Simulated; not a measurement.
# Ga2O3 (C2/m): the gap under strain at three levels, part 3 of 5

Does the cheap functional get the change of gap under strain right for Ga2O3 (C2/m)?

A semilocal functional, HSE06 and G0W0, plane waves, PAW. Known limits of the many-body steps: not at the basis limit; no spin-orbit coupling; coarse k mesh.

So far. Step 8 (Hydrostatic +3.0 %: G0W0): The gap on the mesh goes from 1.72 eV to 3.23 eV, a correction of +1.51 eV. Between the two edge states, bare exchange in place of the xc potential would open the gap by 10.03 eV, and correlation takes back 8.51 eV. Step 9 (Hydrostatic +3.0 %: HSE06): The gap stands +1.76 eV against PBE.

## 11. Hydrostatic +1.0 %: PBE

Level of this step: DFT, PBE, plane waves, PAW; PAW set soft_1.

input.yaml reads:

```yaml
crystal:
  lattice:
    - [6.16807, -1.5337355, 0.0]
    - [6.16807, 1.5337355, 0.0]
    - [-1.3998487849, 0.0, 5.6863088254]
  atoms:
    - { symbol: Ga, position: [0.0907864585, 0.0907864585, 0.7952893005] }
    - { symbol: Ga, position: [0.9092135415, 0.9092135415, 0.2047106995] }
    - { symbol: Ga, position: [0.658736221, 0.658736221, 0.3138581315] }
    - { symbol: Ga, position: [0.341263779, 0.341263779, 0.6861418685] }
    - { symbol: O, position: [0.1656757982, 0.1656757982, 0.1092633933] }
    - { symbol: O, position: [0.8343242018, 0.8343242018, 0.8907366067] }
    - { symbol: O, position: [0.1730499566, 0.1730499566, 0.5625443198] }
    - { symbol: O, position: [0.8269500434, 0.8269500434, 0.4374556802] }
    - { symbol: O, position: [0.4959829563, 0.4959829563, 0.2554543303] }
    - { symbol: O, position: [0.5040170437, 0.5040170437, 0.7445456697] }
kpoints:
  mp_grid: { grid: [8, 8, 4] }
  band_path:
    path:
      - [0.0, 0.0, 0.0]
      - [-0.2663944, 0.2663944, 0.0]
      - [-0.7336056, -0.2663944, 0.0]
      - [-0.5, -0.5, 0.0]
      - [-0.5, -0.5, 0.5]
      - [-0.74186107, -0.25813893, 0.5]
      - [-0.25813893, 0.25813893, 0.5]
      - [0.0, 0.0, 0.5]
      - [-0.548372214, -0.451627786, 0.5]
    npoints: 1
hamiltonian:
  xc: pbe
  pseudopotentials: { kind: paw, paw: { folder: soft_1 } }
scf:
  occupations: { method: fermi_dirac, width: 0.02 }
  n_extra_bands: 7
output:
  eigenvalues: true
  forces: true
  stress: true
  write_density: true
  write_potential: true
  elf: true
  volumetric_format: npy
```

Launch:

```
$ dft run input.yaml --threads 2 --pin off --max-ram 73728MiB --backend cuda --events-out ev --progress --plain --runs-dir out --devices 1 --max-vram 13GiB
```

Numbers of over 12 decimals in the logs are rounded to 6 here.

The program printed:

```text
[...]
GPUs: using 1 of 1 available (devices: 1).
[...]
GPU FFT provider: cuFFT
GPU libraries: cuBLAS 13.8.2, cuFFT 12.4.0, cuSOLVER 12.3.4
Crystal: 10 atoms, lattice volume = 107.587 Å³
Basis set: ecut = 420 eV, 2089 PW (Γ), FFT grids on a1−a2, a2, a3, exchange–correlation on 48×90×80 points (8 copies of the dense FFT grid, shifted against one another)
[...]
k-point 0: bands = [... 40 lower, 7.1163, 7.3089, 7.4982, 7.7526, 9.9415, 13.2800, 14.2589, 14.3708, ... 3 higher]
  k-point 1: bands = [... 40 lower, 7.1319, 7.2069, 7.3215, 7.5165, 10.8882, 13.4316, 14.0273, 14.5441, ... 3 higher]
  k-point 2: bands = [... 40 lower, 7.1396, 7.1451, 7.2705, 7.4816, 12.3068, 12.4594, 14.2664, 14.7511, ... 3 higher]
  k-point 77: bands = [... 40 lower, 7.1343, 7.1708, 7.2119, 7.7714, 12.7107, 12.8888, 13.7850, 14.0470, ... 3 higher]
[key lines of the parts left out:]
SCF converged after 10 iterations
Free energy (F): -18540.148741 eV
Fermi energy:    8.882435 eV
P = ⅓ Tr σ = 3.0373 GPa (30.373 kbar)
```

Elapsed: 20 s, on 1 × NVIDIA H100 80GB HBM3 (shared by 6 runs) with 2 threads of AMD EPYC 7R13 (Zen 3), shared host; peak memory 1.1 GiB; 35 s of CPU time.

Numbers from this step:

| Item | Value |
| --- | --- |
| pressure | 3.037 GPa |
| gap | 2.154 eV |
| valence top at | k = (-0.548, -0.452, 0.500) |
| conduction bottom at | Γ |
| least direct gap | 2.189 eV |

The gap is indirect, with the least direct gap 0.03 eV higher.

## 12. Hydrostatic +1.0 %: G0W0

This step: G0W0 on PBE, plane waves, PAW; PAW set soft_1.

input.yaml, the sections that differ from step 11:

```yaml
kpoints:
  mp_grid: { grid: [4, 4, 2] }
scf:
  occupations: { method: fixed }
gw:
  n_empty_bands: 392
  ecut_chi: 140
  qp_bands: [v3, c3]
  qp_kpoints: band_edges
  screening: { model: contour_deformation }
# crystal, hamiltonian: as in step 11
# output: removed
```

The program printed:

```text
GPUs: using 1 of 1 available (devices: 1).
[...]
GPU FFT provider: cuFFT
GPU libraries: cuBLAS 13.8.2, cuFFT 12.4.0, cuSOLVER 12.3.4
Crystal: 10 atoms, lattice volume = 107.587 Å³
Basis set: ecut = 420 eV, 2089 PW (Γ)
Bands: 54, of which v1, the nominal top of the filled ones, is band 44 counted from 1 (43 counted from 0)
Symmetry: 4 space group operations
[...]
k-points: 14 of 32
[...]
1    43      7.2797   -28.0785     4.5398   -22.6893  0.7604     6.4182     6.4303  root
[...]
13    44      7.7785   -27.0608     4.9907   -21.1935  0.7530     6.8880     6.9020  root
    13    45     12.7150   -13.3301    -3.9163   -18.3264  0.8031    13.8112    13.7949  root
    13    46     12.8922   -12.4519    -4.0191   -17.5270  0.8014    13.9645    13.9481  root
    13    47     13.7891   -12.6513    -4.3539   -18.1287  0.7966    14.9366    14.9126  root
[key lines of the parts left out:]
SCF converged after 10 iterations
Free energy (F): -18540.104606 eV
Fermi energy:    7.778496 eV
```

Run time: 30 s. Hardware: 1 × NVIDIA H100 80GB HBM3 (shared by 6 runs) with 2 threads; peak memory 1.7 GiB.

Numbers from this step:

```
bands summed                                 : 436
RPA ε∞ on this mesh (eigenvalues)            : 4.106, 4.318, 4.629
plane waves in the screening matrix          : 411
G0W0 gap on the mesh                         : 3.829 eV
k of the valence top                         : -0.5, -0.5, -0.5
k of the conduction bottom                   : 0, 0, 0
starting gap on the mesh                     : 2.166 eV
least direct G0W0 gap on the computed points : 3.865 eV
```

The gap on the mesh goes from 2.17 eV to 3.83 eV, a correction of +1.66 eV. Between the two edge states, bare exchange in place of the xc potential would open the gap by 10.21 eV, and correlation takes back 8.55 eV.

## 13. Hydrostatic +1.0 %: HSE06

This step: DFT, HSE06, plane waves, PAW; PAW set soft_1.

Changes to input.yaml since step 12:

```diff
@@ -18,4 +18,16 @@
   mp_grid: { grid: [4, 4, 2] }
+  band_path:
+    path:
+      - [0.0, 0.0, 0.0]
+      - [-0.2663944, 0.2663944, 0.0]
+      - [-0.7336056, -0.2663944, 0.0]
+      - [-0.5, -0.5, 0.0]
+      - [-0.5, -0.5, 0.5]
+      - [-0.74186107, -0.25813893, 0.5]
+      - [-0.25813893, 0.25813893, 0.5]
+      - [0.0, 0.0, 0.5]
+      - [-0.548372214, -0.451627786, 0.5]
+    npoints: 1
 hamiltonian:
-  xc: pbe
+  xc: hse06
   pseudopotentials: { kind: paw, paw: { folder: soft_1 } }
@@ -23,7 +35,4 @@
   occupations: { method: fixed }
-gw:
-  n_empty_bands: 392
-  ecut_chi: 140
-  qp_bands: [v3, c3]
-  qp_kpoints: band_edges
-  screening: { model: contour_deformation }
+  n_extra_bands: 7
+output:
+  eigenvalues: true
```

The program printed:

```text
[...]
GPUs: using 1 of 1 available (devices: 1).
[...]
GPU FFT provider: cuFFT
GPU libraries: cuBLAS 13.8.2, cuFFT 12.4.0, cuSOLVER 12.3.4
Crystal: 10 atoms, lattice volume = 107.587 Å³
Basis set: ecut = 420 eV, 2089 PW (Γ), FFT grids on a1−a2, a2, a3
Bands: 51, of which v1, the nominal top of the filled ones, is band 44 counted from 1 (43 counted from 0)
Symmetry: 4 space group operations
[...]
k-points: 14 of 32
[...]
Fermi energy:    6.480891 eV
[...]
--- Band table (eV; the first three rows and the last of 14) ---
  k-point 0: bands = [... 40 lower, 5.8996, 6.0287, 6.2519, 6.4661, 10.4458, 13.9836, 14.9802, 15.0473, ... 3 higher]
  k-point 1: bands = [... 40 lower, 5.8142, 5.9393, 6.0975, 6.1889, 12.8854, 13.0374, 15.0524, 15.5586, ... 3 higher]
  k-point 2: bands = [... 40 lower, 5.4805, 5.7479, 5.9646, 6.4110, 12.8676, 14.6114, 15.2803, 16.3969, ... 3 higher]
  k-point 13: bands = [... 40 lower, 5.8937, 5.9444, 5.9773, 6.4809, 13.3416, 13.5140, 14.5007, 14.7949, ... 3 higher]
[key lines of the parts left out:]
Free energy (F): -18541.374731 eV
```

Wall time 37 s (1 × NVIDIA H100 80GB HBM3 (shared by 6 runs) with 2 threads); peak memory 1.5 GiB; 53 s of CPU time.

Numbers from this step:

```
gap                  : 3.945 eV
valence top at       : k = (-0.548, -0.452, 0.500)
conduction bottom at : Γ
least direct gap     : 3.980 eV
```

The gap stands +1.79 eV against PBE.

## 14. Uniaxial along z +2.0 %: relaxing the ions

This step: DFT, PBE, plane waves, PAW; PAW set soft_1.

The cell differs from the one that the last finished run ended in (a 6.356 → 6.293 Å, b 6.356 → 6.293 Å, c 5.856 → 5.907 Å, α 103.4 → 103.2°, β 103.4 → 103.2°).

input.yaml reads:

```yaml
crystal:
  lattice:
    - [6.107, -1.51855, 0.0]
    - [6.107, 1.51855, 0.0]
    - [-1.3859888959, 0.0, 5.7426089128]
  atoms:
    - { symbol: Ga, position: [0.0914593687, 0.0914593687, 0.7957154615] }
    - { symbol: Ga, position: [0.9085406313, 0.9085406313, 0.2042845385] }
    - { symbol: Ga, position: [0.6592105673, 0.6592105673, 0.3132768836] }
    - { symbol: Ga, position: [0.3407894327, 0.3407894327, 0.6867231164] }
    - { symbol: O, position: [0.1689754798, 0.1689754798, 0.1089298327] }
    - { symbol: O, position: [0.8310245202, 0.8310245202, 0.8910701673] }
    - { symbol: O, position: [0.1722091171, 0.1722091171, 0.5602164702] }
    - { symbol: O, position: [0.8277908829, 0.8277908829, 0.4397835298] }
    - { symbol: O, position: [0.4964109738, 0.4964109738, 0.2536325964] }
    - { symbol: O, position: [0.5035890262, 0.5035890262, 0.7463674036] }
kpoints:
  mp_grid: { grid: [6, 6, 4] }
hamiltonian:
  xc: pbe
  pseudopotentials: { kind: paw, paw: { folder: soft_1 } }
scf:
  occupations: { method: fermi_dirac, width: 0.02 }
relax:
  f_tol: 0.01
output:
  write_density: true
  write_potential: true
  elf: true
  volumetric_format: npy
```

The program printed:

```text
[...]
GPUs: using 1 of 1 available (devices: 1).
[...]
GPU FFT provider: cuFFT
GPU libraries: cuBLAS 13.8.2, cuFFT 12.4.0, cuSOLVER 12.3.4
Crystal: 10 atoms, lattice volume = 106.511 Å³
Basis set: ecut = 420 eV, 2079 PW (Γ), FFT grids on a1−a2, a2, a3, exchange–correlation on 48×90×80 points (8 copies of the dense FFT grid, shifted against one another)
[...]
- { symbol: Ga, position: [0.906631, 0.906631, 0.200461] }
    - { symbol: Ga, position: [0.658437, 0.658437, 0.315472] }
    - { symbol: Ga, position: [0.341563, 0.341563, 0.684528] }
    - { symbol: O, position: [0.167909, 0.167909, 0.111005] }
    - { symbol: O, position: [0.832091, 0.832091, 0.888995] }
    - { symbol: O, position: [0.172337, 0.172337, 0.561433] }
    - { symbol: O, position: [0.827663, 0.827663, 0.438567] }
    - { symbol: O, position: [0.494995, 0.494995, 0.252802] }
    - { symbol: O, position: [0.505005, 0.505005, 0.747198] }
[key lines of the parts left out:]
SCF converged after 6 iterations
Free energy (F): -18540.103533 eV
Fermi energy:    9.022798 eV
```

The job ended after 9.6 s (1 × NVIDIA H100 80GB HBM3 (shared by 6 runs) with 2 threads; peak memory 1.1 GiB; 11 s of CPU time).

Step by step:

| step | energy less that of the first step (eV) | largest force component (eV/Å) |
| --- | --- | --- |
| 1 | 0.0000 | 0.2763 |
| 2 | -0.0080 | 0.1467 |
| 3 | -0.0104 | 0.0252 |
| 4 | -0.0100 | 0.0717 |
| 5 | -0.0106 | 0.0083 |

Relaxation step 4 was tried and not accepted.

The run keeps the 4 symmetry operations that it works with, so distortions that break them were not tested.

The atoms that moved most (Å):

| atom | dx | dy | dz | length |
| --- | --- | --- | --- | --- |
| Ga1 | 0.018 | 0.000 | 0.022 | 0.028 |
| Ga2 | -0.018 | 0.000 | -0.022 | 0.028 |
| O5 | -0.016 | 0.000 | 0.012 | 0.020 |
| O6 | 0.016 | 0.000 | -0.012 | 0.020 |
| Ga4 | 0.012 | 0.000 | -0.013 | 0.018 |
| Ga3 | -0.012 | 0.000 | 0.013 | 0.018 |
| O9 | -0.016 | 0.000 | -0.005 | 0.017 |
| O10 | 0.016 | 0.000 | 0.005 | 0.017 |

## 15. Uniaxial along z +2.0 %: PBE

input.yaml reads:

```yaml
crystal:
  lattice:
    - [6.107, -1.51855, 0.0]
    - [6.107, 1.51855, 0.0]
    - [-1.3859888959, 0.0, 5.7426089128]
  atoms:
    - { symbol: Ga, position: [0.0933687441, 0.0933687441, 0.799539076] }
    - { symbol: Ga, position: [0.9066312559, 0.9066312559, 0.200460924] }
    - { symbol: Ga, position: [0.6584374779, 0.6584374779, 0.3154718645] }
    - { symbol: Ga, position: [0.3415625221, 0.3415625221, 0.6845281355] }
    - { symbol: O, position: [0.1679092175, 0.1679092175, 0.1110053659] }
    - { symbol: O, position: [0.8320907825, 0.8320907825, 0.8889946341] }
    - { symbol: O, position: [0.1723365533, 0.1723365533, 0.5614330838] }
    - { symbol: O, position: [0.8276634467, 0.8276634467, 0.4385669162] }
    - { symbol: O, position: [0.4949950521, 0.4949950521, 0.2528024364] }
    - { symbol: O, position: [0.5050049479, 0.5050049479, 0.7471975636] }
kpoints:
  mp_grid: { grid: [8, 8, 4] }
  band_path:
    path:
      - [0.0, 0.0, 0.0]
      - [-0.2663944, 0.2663944, 0.0]
      - [-0.7336056, -0.2663944, 0.0]
      - [-0.5, -0.5, 0.0]
      - [-0.5, -0.5, 0.5]
      - [-0.74186107, -0.25813893, 0.5]
      - [-0.25813893, 0.25813893, 0.5]
      - [0.0, 0.0, 0.5]
      - [-0.548372214, -0.451627786, 0.5]
    npoints: 1
hamiltonian:
  xc: pbe
  pseudopotentials: { kind: paw, paw: { folder: soft_1 } }
scf:
  occupations: { method: fermi_dirac, width: 0.02 }
  n_extra_bands: 7
output:
  eigenvalues: true
  forces: true
  stress: true
```

The program printed:

```text
[...]
GPUs: using 1 of 1 available (devices: 1).
[...]
GPU FFT provider: cuFFT
GPU libraries: cuBLAS 13.8.2, cuFFT 12.4.0, cuSOLVER 12.3.4
Crystal: 10 atoms, lattice volume = 106.511 Å³
Basis set: ecut = 420 eV, 2079 PW (Γ), FFT grids on a1−a2, a2, a3, exchange–correlation on 48×90×80 points (8 copies of the dense FFT grid, shifted against one another)
[...]
k-point 0: bands = [... 40 lower, 7.2852, 7.4448, 7.6166, 7.8380, 10.1270, 13.3989, 14.5470, 14.7300, ... 3 higher]
  k-point 1: bands = [... 40 lower, 7.3003, 7.3917, 7.4211, 7.6454, 11.0728, 13.5841, 14.3067, 14.8792, ... 3 higher]
  k-point 2: bands = [... 40 lower, 7.2509, 7.3138, 7.4583, 7.6025, 12.5629, 12.6068, 14.5313, 15.0096, ... 3 higher]
  k-point 77: bands = [... 40 lower, 7.2688, 7.3571, 7.3837, 7.8813, 12.9368, 13.0904, 14.0200, 14.2894, ... 3 higher]
[key lines of the parts left out:]
SCF converged after 10 iterations
Free energy (F): -18540.104189 eV
Fermi energy:    9.032761 eV
P = ⅓ Tr σ = 4.5660 GPa (45.660 kbar)
```

Wall time 12 s (1 × NVIDIA H100 80GB HBM3 (shared by 6 runs) with 2 threads); peak memory 0.97 GiB; 17 s of CPU time.

This step gave:

```
pressure             : 4.566 GPa
gap                  : 2.218 eV
valence top at       : k = (-0.548, -0.452, 0.500)
conduction bottom at : Γ
least direct gap     : 2.289 eV
```

The gap is indirect, with the least direct gap 0.07 eV higher. The pressure of 5 GPa says that this functional would expand the cell; it is kept.

## 16. Uniaxial along z +2.0 %: G0W0

This step: G0W0 on PBE, plane waves, PAW; PAW set soft_1.

input.yaml, the sections that differ from step 15:

```yaml
kpoints:
  mp_grid: { grid: [4, 4, 2] }
scf:
  occupations: { method: fixed }
gw:
  n_empty_bands: 392
  ecut_chi: 140
  qp_bands: [v3, c3]
  qp_kpoints: band_edges
  screening: { model: contour_deformation }
# crystal, hamiltonian: as in step 15
# output: removed
```

The program printed:

```text
GPUs: using 1 of 1 available (devices: 1).
[...]
GPU FFT provider: cuFFT
GPU libraries: cuBLAS 13.8.2, cuFFT 12.4.0, cuSOLVER 12.3.4
Crystal: 10 atoms, lattice volume = 106.511 Å³
Basis set: ecut = 420 eV, 2079 PW (Γ)
Bands: 54, of which v1, the nominal top of the filled ones, is band 44 counted from 1 (43 counted from 0)
Symmetry: 4 space group operations
[...]
k-points: 14 of 32
[...]
1    43      7.4674   -28.1262     4.5583   -22.7143  0.7617     6.6022     6.6140  root
[...]
13    44      7.8882   -27.0393     4.9681   -21.1882  0.7547     6.9917     7.0053  root
    13    45     12.9409   -13.3481    -3.9426   -18.3864  0.8041    14.0525    14.0365  root
    13    46     13.0939   -12.5511    -4.0224   -17.6398  0.8019    14.1757    14.1601  root
    13    47     14.0241   -12.7221    -4.3753   -18.2358  0.7974    15.1861    15.1626  root
[key lines of the parts left out:]
SCF converged after 10 iterations
Free energy (F): -18540.060594 eV
Fermi energy:    7.888219 eV
```

Wall time 25 s (1 × NVIDIA H100 80GB HBM3 (shared by 6 runs) with 2 threads); peak memory 1.7 GiB; 38 s of CPU time.

This step gave:

- bands summed: 436
- RPA ε∞ on this mesh (eigenvalues): 4.093, 4.280, 4.592
- plane waves in the screening matrix: 407
- G0W0 gap on the mesh: 3.921 eV
- k of the valence top: -0.5, -0.5, -0.5
- k of the conduction bottom: 0, 0, 0
- starting gap on the mesh: 2.242 eV
- least direct G0W0 gap on the computed points: 3.989 eV

The gap on the mesh goes from 2.24 eV to 3.92 eV, a correction of +1.68 eV. Between the two edge states, bare exchange in place of the xc potential would open the gap by 10.23 eV, and correlation takes back 8.55 eV. The start differs from the 2.22 eV found before because this mesh misses an edge.

## 17. Uniaxial along z +2.0 %: HSE06

This step: DFT, HSE06, plane waves, PAW; PAW set soft_1.

Changes to input.yaml since step 16:

```diff
@@ -18,4 +18,16 @@
   mp_grid: { grid: [4, 4, 2] }
+  band_path:
+    path:
+      - [0.0, 0.0, 0.0]
+      - [-0.2663944, 0.2663944, 0.0]
+      - [-0.7336056, -0.2663944, 0.0]
+      - [-0.5, -0.5, 0.0]
+      - [-0.5, -0.5, 0.5]
+      - [-0.74186107, -0.25813893, 0.5]
+      - [-0.25813893, 0.25813893, 0.5]
+      - [0.0, 0.0, 0.5]
+      - [-0.548372214, -0.451627786, 0.5]
+    npoints: 1
 hamiltonian:
-  xc: pbe
+  xc: hse06
   pseudopotentials: { kind: paw, paw: { folder: soft_1 } }
@@ -23,7 +35,4 @@
   occupations: { method: fixed }
-gw:
-  n_empty_bands: 392
-  ecut_chi: 140
-  qp_bands: [v3, c3]
-  qp_kpoints: band_edges
-  screening: { model: contour_deformation }
+  n_extra_bands: 7
+output:
+  eigenvalues: true
```

The program printed:

```text
[...]
GPUs: using 1 of 1 available (devices: 1).
[...]
GPU FFT provider: cuFFT
GPU libraries: cuBLAS 13.8.2, cuFFT 12.4.0, cuSOLVER 12.3.4
Crystal: 10 atoms, lattice volume = 106.511 Å³
Basis set: ecut = 420 eV, 2079 PW (Γ), FFT grids on a1−a2, a2, a3
Bands: 51, of which v1, the nominal top of the filled ones, is band 44 counted from 1 (43 counted from 0)
Symmetry: 4 space group operations
[...]
k-points: 14 of 32
[...]
Fermi energy:    6.591709 eV
[...]
--- Band table (eV; the first three rows and the last of 14) ---
  k-point 0: bands = [... 40 lower, 6.0620, 6.1653, 6.3670, 6.5526, 10.6342, 14.0974, 15.3371, 15.3411, ... 3 higher]
  k-point 1: bands = [... 40 lower, 5.9272, 6.1015, 6.2792, 6.3102, 13.1552, 13.1845, 15.3245, 15.8314, ... 3 higher]
  k-point 2: bands = [... 40 lower, 5.5955, 5.8380, 6.0898, 6.4884, 13.0342, 14.6968, 15.4840, 16.6225, ... 3 higher]
  k-point 13: bands = [... 40 lower, 6.0428, 6.1005, 6.1585, 6.5917, 13.5739, 13.7165, 14.7429, 15.0416, ... 3 higher]
[key lines of the parts left out:]
Free energy (F): -18541.370237 eV
```

Wall time 30 s (1 × NVIDIA H100 80GB HBM3 (shared by 6 runs) with 2 threads); peak memory 1.5 GiB; 43 s of CPU time.

Numbers from this step:

```yaml
gap: 4.009 eV
valence_top_at: k = (-0.548, -0.452, 0.500)
conduction_bottom_at: Γ
least_direct_gap: 4.082 eV
```

The gap stands +1.79 eV against PBE.

[end of part 3 of 5]

[Paths, hosts, dates, memory and timing lines, banners, echoed tables and standing remarks are left out of the program output.]

[Logs are printed without paths, hosts, clocks, repeated set-up lines and the standing remarks that a program may print on its own settings, such as how far it seeks lower states.]

[Runs of the session that timed out or met a known fault of the program may be left out.]

[Cells called generated may have been cut or substituted from an entry of the Crystallography Open Database or the Materials Project.]

[Hosts, paths, dates, database ids (printed as entryN), source tags and the programs' standing remarks are cut or masked in the printed files.]
